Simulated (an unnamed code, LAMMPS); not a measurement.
# A frame of glassy nearly rigid 56P2O5-19MgO-19BaO-6Cr2O3 (mol %) from 1800 K, run at 300 K (80 atoms) in motion, part 2 of 3

Wanted: a short trajectory of a frame of glassy nearly rigid 56P2O5-19MgO-19BaO-6Cr2O3 (mol %) from 1800 K, run at 300 K (80 atoms) with its pair distributions.

unnamed code; Kohn-Sham DFT, PBE, PAW (set soft_2), plane waves.

The cell: 18 P, 3 Mg, 3 Ba, 2 Cr and 54 O. The starting topology of bonds comes from the classical model. The cell was made at 1800 K but the dynamics is set to 300 K: the trajectory isn't one at 1800 K. Without a Hubbard term or exact exchange, open shells on Cr are likely too delocalised. The Brillouin zone is sampled at Γ only, in a cell whose shortest periodic width is 11 Å.

So far. Step 3 (Single point at the start): The r.m.s. force component of 2.1 eV/Å and the pressure of 0.43 GPa set the starting point.

**4. Dynamics started at 300 K**

A Langevin thermostat couples each atom to a heat bath, at the price of damped dynamics. The time step is 1.0 fs.

The input, input.yaml:

```yaml
crystal:
  lattice:
    - [10.56752, 0.0, 0.0]
    - [0.0, 10.56752, 0.0]
    - [0.0, 0.0, 10.56752]
  atoms:
    [... the 80 atom lines of step 3 ...]
magnetization:
  spin_polarized: true
kpoints:
  mp_grid: { grid: [1, 1, 1] }
hamiltonian:
  xc: pbe
scf:
  occupations: { method: gaussian, width: 0.05 }
  lower_state_search: "off"
output:
  forces: true
  stress: true
md:
  timestep: 1.0
  n_steps: 130
  ensemble: nvt_langevin
  temperature: 300
  initial_velocities: maxwell_boltzmann
  seed: 6161
```

Command:

```console
$ dft run input.yaml --threads 8 --pin off --max-ram 15872MiB --backend cpu --events-out ev --progress --plain --runs-dir out
```

Numbers of over 12 decimals in the logs are rounded to 6 here.

The log of the run:

```text
Warning: md: disabling space-group detection — thermal motion breaks the input geometry's symmetry, so no spatial operation reduces the k-mesh or symmetrises the density; time reversal is kept, so that k and −k are solved as one point where they differ and the mesh holds both, and exact exchange and, on two spinor components, a DFT+U term hold to it where the run has them: [...]
Warning: output.stress: scf.convergence.dr2_threshold = 1e-7 eV (the SCF's general default) is looser than the 8e-9 eV advised for a printed stress (1e-10 eV for each atom of the cell: 80). What an SCF threshold leaves in a stress goes as its square root, and in the free energy as the threshold itself, and one threshold admits the most on a small cell: [...]
[...]
Crystal: 80 atoms, lattice volume = 1180.101 Å³
Basis set: ecut = 420 eV, 22983 PW (Γ), exchange–correlation on 144×144×144 points (8 copies of the dense FFT grid, shifted against one another)
Bands: 334, of which v1, the nominal top of the filled ones, is band 251 counted from 1 (250 counted from 0)
Symmetry: 1 space group operations
k-points: 1
[...]
Starting moments: Σ|m| = 6 μB on 2 of 80 sites
[...]
SCF iter   1: F=—  HF=-74698.095604 eV  |F-HF|=—  |Δ(HF+E_count)|=         —  Δρ=8.24e-2 (↑8.24e-2 ↓7.60e-2)  dr2=6.37e2  dr2_m=6.63e-1  M=0.496 μB ∫|m|=5.739 μB  β_m=0.30  ethr=3.10e-3  ⟨swp⟩=13.0  Hψ=4638  notcnv=0  defer=74
[...]
SCF iter  36: F=-74639.284436 eV  HF=-74639.284436 eV  |F-HF|=6.05e-9  |Δ(HF+E_count)|=   1.23e-8  Δρ=7.81e-7 (↑7.81e-7 ↓7.77e-7)  dr2=1.58e-8  dr2_m=2.86e-9  M=-0.004 μB ∫|m|=7.311 μB  ethr=1.99e-11  ⟨swp⟩=4.0  Hψ=1550  notcnv=0
SCF 1 converged in 36 iterations: F = -74639.284436 eV  dr2 = 1.58e-8
[...]
md step     0: t =     0.00 fs  T =   296.3 K  F+E_penalty+E_count = -74639.28443645 eV  E_kin = 3.063462 eV  P_inst = 0.7050 GPa  (36 SCF iters)
[... from here on, the SCF cycles and remarks between the steps are left out ...]
md step     1: t =     1.00 fs  T =   313.0 K  F+E_penalty+E_count = -74639.50653275 eV  E_kin = 3.236300 eV  P_inst = 0.7404 GPa  (16 SCF iters)
md step     2: t =     2.00 fs  T =   371.7 K  F+E_penalty+E_count = -74640.06191605 eV  E_kin = 3.843756 eV  P_inst = 0.6542 GPa  (14 SCF iters)
md step     3: t =     3.00 fs  T =   446.6 K  F+E_penalty+E_count = -74640.84763402 eV  E_kin = 4.617709 eV  P_inst = 0.4664 GPa  (15 SCF iters)
md step     4: t =     4.00 fs  T =   539.3 K  F+E_penalty+E_count = -74641.76477739 eV  E_kin = 5.576871 eV  P_inst = 0.2163 GPa  (17 SCF iters)
md step     5: t =     5.00 fs  T =   625.5 K  F+E_penalty+E_count = -74642.70501723 eV  E_kin = 6.468397 eV  P_inst = -0.0724 GPa  (15 SCF iters)
md step     6: t =     6.00 fs  T =   717.5 K  F+E_penalty+E_count = -74643.59468731 eV  E_kin = 7.419533 eV  P_inst = -0.3559 GPa  (19 SCF iters)
md step     7: t =     7.00 fs  T =   774.2 K  F+E_penalty+E_count = -74644.38074157 eV  E_kin = 8.005872 eV  P_inst = -0.6585 GPa  (17 SCF iters)
md step     8: t =     8.00 fs  T =   833.4 K  F+E_penalty+E_count = -74645.04498519 eV  E_kin = 8.617992 eV  P_inst = -0.9417 GPa  (15 SCF iters)
md step     9: t =     9.00 fs  T =   863.8 K  F+E_penalty+E_count = -74645.58394386 eV  E_kin = 8.932748 eV  P_inst = -1.2301 GPa  (19 SCF iters)
md step    10: t =    10.00 fs  T =   885.9 K  F+E_penalty+E_count = -74645.99344264 eV  E_kin = 9.161380 eV  P_inst = -1.4948 GPa  (20 SCF iters)
md step    11: t =    11.00 fs  T =   899.0 K  F+E_penalty+E_count = -74646.28248860 eV  E_kin = 9.296410 eV  P_inst = -1.7247 GPa  (11 SCF iters)
md step    12: t =    12.00 fs  T =   910.6 K  F+E_penalty+E_count = -74646.48095313 eV  E_kin = 9.416621 eV  P_inst = -1.9384 GPa  (11 SCF iters)
md step    13: t =    13.00 fs  T =   917.4 K  F+E_penalty+E_count = -74646.62785744 eV  E_kin = 9.486765 eV  P_inst = -2.1641 GPa  (11 SCF iters)
md step    14: t =    14.00 fs  T =   921.6 K  F+E_penalty+E_count = -74646.77145557 eV  E_kin = 9.529843 eV  P_inst = -2.4088 GPa  (11 SCF iters)
md step    15: t =    15.00 fs  T =   914.7 K  F+E_penalty+E_count = -74646.96339008 eV  E_kin = 9.458239 eV  P_inst = -2.7031 GPa  (10 SCF iters)
md step    16: t =    16.00 fs  T =   931.6 K  F+E_penalty+E_count = -74647.22742102 eV  E_kin = 9.633640 eV  P_inst = -3.0211 GPa  (11 SCF iters)
md step    17: t =    17.00 fs  T =   943.4 K  F+E_penalty+E_count = -74647.57363554 eV  E_kin = 9.755843 eV  P_inst = -3.3792 GPa  (11 SCF iters)
md step    18: t =    18.00 fs  T =   978.1 K  F+E_penalty+E_count = -74647.98167763 eV  E_kin = 10.114265 eV  P_inst = -3.7486 GPa  (11 SCF iters)
md step    19: t =    19.00 fs  T =   992.5 K  F+E_penalty+E_count = -74648.39978071 eV  E_kin = 10.262883 eV  P_inst = -4.1408 GPa  (11 SCF iters)
md step    20: t =    20.00 fs  T =  1011.7 K  F+E_penalty+E_count = -74648.78291325 eV  E_kin = 10.462092 eV  P_inst = -4.4931 GPa  (11 SCF iters)
md step    21: t =    21.00 fs  T =  1021.4 K  F+E_penalty+E_count = -74649.08735296 eV  E_kin = 10.562497 eV  P_inst = -4.7970 GPa  (11 SCF iters)
md step    22: t =    22.00 fs  T =  1022.6 K  F+E_penalty+E_count = -74649.28529248 eV  E_kin = 10.574862 eV  P_inst = -5.0354 GPa  (10 SCF iters)
md step    23: t =    23.00 fs  T =  1025.0 K  F+E_penalty+E_count = -74649.36072490 eV  E_kin = 10.599476 eV  P_inst = -5.1927 GPa  (10 SCF iters)
[...]
md step   123: t =   123.00 fs  T =   573.4 K  F+E_penalty+E_count = -74655.77202690 eV  E_kin = 5.929480 eV  P_inst = -0.5811 GPa  (16 SCF iters)
md step   124: t =   124.00 fs  T =   568.8 K  F+E_penalty+E_count = -74655.80460255 eV  E_kin = 5.881592 eV  P_inst = -0.4738 GPa  (16 SCF iters)
md step   125: t =   125.00 fs  T =   573.1 K  F+E_penalty+E_count = -74655.86778065 eV  E_kin = 5.925875 eV  P_inst = -0.3947 GPa  (15 SCF iters)
md step   126: t =   126.00 fs  T =   587.2 K  F+E_penalty+E_count = -74655.98169821 eV  E_kin = 6.072479 eV  P_inst = -0.3512 GPa  (13 SCF iters)
md step   127: t =   127.00 fs  T =   603.2 K  F+E_penalty+E_count = -74656.12905561 eV  E_kin = 6.237563 eV  P_inst = -0.3448 GPa  (17 SCF iters)
md step   128: t =   128.00 fs  T =   622.0 K  F+E_penalty+E_count = -74656.27924519 eV  E_kin = 6.431734 eV  P_inst = -0.3714 GPa  (17 SCF iters)
md step   129: t =   129.00 fs  T =   640.3 K  F+E_penalty+E_count = -74656.41053544 eV  E_kin = 6.620791 eV  P_inst = -0.4330 GPa  (15 SCF iters)
md step   130: t =   130.00 fs  T =   645.9 K  F+E_penalty+E_count = -74656.49489336 eV  E_kin = 6.679402 eV  P_inst = -0.5193 GPa  (16 SCF iters)
SCF converged after 16 iterations
Magnetization: 0.2264 μB (251.1132 up, 250.8868 down)
Absolute magnetization: 6.4727 μB (∫|ρ↑−ρ↓|, with the PAW one-centre terms)
[...]
Per-site moments (μB) at R_I (Å): [(0.00201652, 0.612474), (0.000746323, 0.608570), (1.688814591201508e-5, 0.602296), (3.4644843286903126e-5, 0.617088), (-0.00117647, 0.609125), [...]
Free energy (F): -74656.494893 eV
[...]
Internal energy: -74656.481320 eV  (E = F + TS)
E sigma→0 (E₀):  -74656.488107 eV
Entropy (-TS):   -0.013574 eV (-0.170 meV/atom)
Fermi energy:    4.164468 eV
[...]
--- Forces (eV/Å), atoms counted from 1 ---
  atom   1  P     -1.31750246    -0.16320470     0.82640296
  atom   2  P     -1.85700894    -2.66545212    -0.43634517
  atom   3  P     -0.31895149    -1.14208387     0.31545336
  atom   4  P     -0.83693344    -0.18448237     0.36982891
  atom   5  P     -1.85984490    -0.06707472    -0.67581746
  atom   6  P      2.30404046    -0.29368144     1.88569716
  atom   7  P      2.13194358     0.90899467    -1.69177028
  atom   8  P      1.23042517     0.50159732     0.14400921
  atom   9  P      2.46854783    -0.24322562     2.48639795
  atom  10  P      0.25913517     0.18244489    -2.15304584
  atom  11  P     -0.20143025    -0.29117225    -2.41476765
  atom  12  P     -0.83154142    -0.80425695     0.12126416
  atom  13  P     -0.44453037     1.39776577     0.18942331
  atom  14  P      0.81194083    -0.20790441     2.39703068
[...]
atom  79  O      0.67884198    -0.42220565     1.12312757
  atom  80  O     -0.45823645     0.96967132    -0.36666773
  max |Σ_I F_I| component: 2.49e-5 eV/Å
--- Stress (GPa, compression-positive) ---
       -1.937883      -0.991786       0.355426
       -0.991785       0.157868       0.840465
        0.355425       0.840463      -1.591451
  P = ⅓ Tr σ = -1.1238 GPa (-11.238 kbar)
--- MD trajectory: 130 steps, t = 0.0 → 130.0 fs ---
  final state: T = 645.9 K   F+E_penalty+E_count = -74656.49489336 eV   E_kin = 6.679402 eV
```

Elapsed: 48 min, on 8 threads of Arm Neoverse N1, shared host; peak memory 2.5 GiB.

The program notes that the SCF threshold is loose for the stress and it switched symmetry off.

Rows from the run:

```
time (fs)  T (K)  potential (meV/atom)
      0.0    296                   0.0
      9.0    864                 -78.7
     17.0    943                -103.6
     26.0    976                -120.5
     35.0    838                -117.0
     43.0    931                -141.8
     52.0    898                -159.0
     61.0    853                -171.3
     69.0    785                -172.3
     78.0    698                -173.4
     87.0    710                -181.4
     95.0    738                -191.6
    104.0    730                -205.0
    113.0    592                -197.1
    121.0    576                -205.4
    130.0    646                -215.1
```

Mean square displacement from the first frame to the last: P 0.18 Å², Mg 0.63 Å², Ba 0.19 Å², Cr 0.13 Å², O 0.30 Å².

Table of mean square displacement by time lag:

```
time lag (fs)  Ba (Å²)  Cr (Å²)  Mg (Å²)   O (Å²)   P (Å²)
          1.0   1.8e-5   2.6e-5   1.3e-4   1.1e-4   6.8e-5
          3.0   1.6e-4   2.4e-4  0.00121  0.00101   6.1e-4
          6.0   6.6e-4   9.5e-4  0.00488  0.00394  0.00236
          9.0  0.00149  0.00213   0.0111  0.00852  0.00505
         11.0  0.00224  0.00317   0.0165   0.0123  0.00722
         14.0  0.00366  0.00508   0.0268   0.0188   0.0108
         17.0  0.00544  0.00739   0.0394   0.0259   0.0145
         19.0  0.00683  0.00913   0.0489   0.0308   0.0170
         22.0  0.00922   0.0120   0.0650   0.0385   0.0207
         25.0   0.0120   0.0151   0.0830   0.0463   0.0243
         27.0   0.0140   0.0173   0.0959   0.0516   0.0267
         30.0   0.0174   0.0207    0.116   0.0597   0.0303
         33.0   0.0211   0.0241    0.138   0.0677   0.0338
         35.0   0.0238   0.0265    0.153   0.0731   0.0361
         38.0   0.0281   0.0300    0.177   0.0811   0.0395
         41.0   0.0327   0.0336    0.200   0.0889   0.0426
         43.0   0.0360   0.0360    0.216   0.0939   0.0446
         46.0   0.0412   0.0395    0.240    0.101   0.0474
         49.0   0.0466   0.0430    0.263    0.108   0.0502
         51.0   0.0504   0.0454    0.277    0.112   0.0521
         54.0   0.0564   0.0489    0.298    0.119   0.0552
         57.0   0.0625   0.0525    0.318    0.125   0.0586
         59.0   0.0667   0.0548    0.330    0.129   0.0612
         62.0   0.0732   0.0583    0.347    0.135   0.0654
         65.0   0.0799   0.0616    0.363    0.142   0.0701
```

Over the second half of 130 fs the temperature averages 687 K, falling from about 762 to 591 K (means over the first and last quarter of that half). From first frame to last Mg has the largest mean square displacement, 0.63 Å² at the end; the farthest move is 1.24 Å. The mean temperature of 687 K lies well off the 300 K of the input, so the thermostat hasn't yet brought the run to equilibrium. The count of bonds goes from 116 in the first frame to 116 in the last, by one set of cutoffs: 5 pairs passed out of them and 5 came within. The run spans 0.13 ps, too short for its means to be equilibrium values.

**5. Distances and neighbours late in the run**

The g(r) is a mean over the second half; what follows it is taken at the last frame.

Bonds before and after, by the cutoffs listed below:

```
pair  bonds before  bonds after  mean before (Å)  mean after (Å)  spread before (Å)  spread after (Å)
 O-P            73           72            1.565           1.570              0.094             0.076
O-Ba            21           21            3.009           2.943              0.227             0.250
O-Mg            11           12            2.082           2.035              0.183             0.112
O-Cr            11           11            2.153           2.033              0.247             0.119
```

Density 2.83 g/cm³, 14.75 Å³ an atom.

Mean of 15 frames. Pair distribution functions g(r), in bins of 0.2 Å:

```
r (Å)  total   O-O    O-P  O-Ba  O-Mg  O-Cr   P-P
 1.40   0.89  0.00   2.92  0.00  0.00  0.00  0.00
 1.60   3.15  0.00  10.38  0.00  0.00  0.00  0.00
 1.80   0.37  0.00   0.82  0.00  1.13  1.95  0.00
 2.00   0.44  0.00   0.04  0.00  5.03  5.12  0.00
 2.20   0.28  0.07   0.03  0.00  2.26  3.89  0.00
 2.40   0.84  1.76   0.02  0.37  0.00  0.42  0.00
 2.60   1.71  3.58   0.01  1.46  0.14  0.00  0.00
 2.80   0.62  0.97   0.08  1.72  0.24  0.00  0.76
 3.00   0.78  0.87   0.28  1.78  0.31  0.25  2.92
 3.20   0.81  0.78   0.44  1.42  0.81  0.25  1.69
 3.40   0.86  0.77   0.97  0.60  1.02  0.37  0.26
 3.60   1.04  0.88   1.29  1.29  1.27  0.71  0.07
 3.80   1.06  0.72   1.65  0.43  1.13  1.49  0.42
 4.00   1.06  0.73   1.59  1.06  1.24  1.04  0.44
 4.20   1.02  0.78   1.35  0.90  0.98  1.56  0.66
 4.40   1.14  0.93   1.11  1.26  1.83  2.16  1.37
 4.60   1.09  1.17   0.96  1.27  1.01  1.56  1.39
 4.80   1.14  1.36   0.80  0.98  1.00  1.06  1.45
 5.00   0.95  1.18   0.69  0.98  0.85  0.21  1.54
 5.20   0.97  1.14   0.80  1.17  0.88  0.68  1.15
```

Bonds by pair of elements; cutoffs follow the first minimum of g(r), held within bounds set by covalent radii, and pairs that aren't listed don't count as bonded:

```
pair A-B  cutoff (Å)  bonds  mean length (Å)  spread (Å)  shortest (Å)  B about A  A about B
     O-P        2.11     72             1.57       0.076          1.44       1.33          4
    O-Ba        3.43     21             2.94        0.25          2.49      0.389          7
    O-Mg        2.48     12             2.04       0.112          1.89      0.222          4
    O-Cr        2.73     11             2.03       0.119          1.83      0.204        5.5
```

How many atoms have how many bonded neighbours:

```
element  mean  1   2   3   4  5  6  7  8
     Ba     7  0   0   0   0  0  1  1  1
     Cr   5.5  0   0   0   0  1  1  0  0
     Mg     4  0   0   0   3  0  0  0  0
      O  2.15  4  38  12   0  0  0  0  0
      P     4  0   0   0  18  0  0  0  0
```

Bond angles, per cent of each kind in bins of 5°:

```
angle (°)  O-P-O  O-Ba-O  O-Cr-O  Ba-O-P  P-O-P
    40–45    0.0     1.6     0.0     0.0    0.0
    45–50    0.0     6.2     0.0     0.0    0.0
    50–55    0.0     4.7     0.0     0.0    0.0
    55–60    0.0     3.1     0.0     0.0    0.0
    60–65    0.0     3.1     0.0     0.0    0.0
    65–70    0.0     7.8     0.0     4.5    0.0
    70–75    0.0     4.7     0.0     0.0    0.0
    75–80    0.0    12.5     4.0     0.0    0.0
    80–85    0.0     4.7    20.0     4.5    0.0
    85–90    0.9     0.0    20.0     0.0    0.0
    90–95    4.6     4.7     8.0     4.5    0.0
   95–100    8.3     3.1     8.0    18.2    0.0
  100–105   16.7     6.2    12.0     9.1    0.0
  105–110   29.6     4.7     4.0     4.5    0.0
  110–115   17.6     6.2     0.0     4.5    0.0
  115–120    9.3     1.6     0.0     0.0    0.0
  120–125    9.3     1.6     4.0     4.5   16.7
  125–130    3.7     4.7     0.0    22.7    0.0
  130–135    0.0     3.1     0.0    13.6   16.7
  135–140    0.0     1.6     0.0     0.0   16.7
  140–145    0.0     3.1     0.0     0.0   22.2
  145–150    0.0     3.1     8.0     0.0    5.6
  150–155    0.0     4.7     0.0     4.5   11.1
  155–160    0.0     1.6     0.0     4.5    0.0
  160–165    0.0     0.0     0.0     0.0    5.6
  165–170    0.0     0.0     8.0     0.0    5.6
  170–175    0.0     0.0     4.0     0.0    0.0
  175–180    0.0     1.6     0.0     0.0    0.0
```

Bond angles (no mean is given where the spread exceeds 20°):

```
 angle  count  mean (°)  spread (°)
 O-P-O    108       109         8.4
O-Ba-O     64         -           -
O-Cr-O     25         -           -
Ba-O-P     22         -           -
 P-O-P     18       141        12.4
```

Oxygen atoms by the number of network formers (Si, P, Ge, B, Al, As, Ga) bound to them:

```
network formers bound to O  O atoms  per cent
                         0        0         0
                         1       36      66.7
                         2       18      33.3
```

Network units: each former by its oxygen neighbours and how many of them bridge to another former:

```
former  O neighbours  bridging O  atoms
     P             4           1      5
     P             4           2      9
     P             4           3      3
     P             4           4      1
```

Bond length by coordination (bonds to H left out):

```
element  coordination  atoms  mean bond length (Å)
     Ba             6      1                  2.85
     Ba             7      1                  2.96
     Ba             8      1                  2.99
     Cr             5      1                  2.06
     Cr             6      1                  2.01
      O             1      4                  1.46
      O             2     38                  1.80
      O             3     12                  2.19
```

Rings of the network by King's shortest-path rule, up to 12 atoms, one path for each pair of neighbours; H, halogens, alkali and alkaline-earth atoms are left out, and the last column divides by all other atoms, bonded or not:

```
ring size (atoms)  rings  per network atom
                8      1             0.014
               10      2             0.027
               12      2             0.027
```

With the cutoffs above, 50 % of Cr atoms have 5 and as many 6, all Mg atoms have 4 and 70 % of O atoms have 2 bonded neighbours. The O-P-O angle averages 109° with a spread of 8°. Counting bonds to P alone, not to Cr, 33 % of the oxygens join two of these atoms and 67 % one. The commonest P unit has 4 oxygens, 2 of them shared with other formers (9 of 18 atoms). Rings of 10 and 12 atoms are the most common (40 % each of those counted); sizes run from 8 to 12, where the search stops.

(Part 2 of 3 ends here.)

[Logs are printed without paths, hosts, clocks, repeated set-up lines and the standing remarks that a program may print on its own settings, such as how far it seeks lower states.]

[Hosts, paths, dates, database ids (printed as entryN), source tags and the programs' standing remarks are cut or masked in the printed files.]
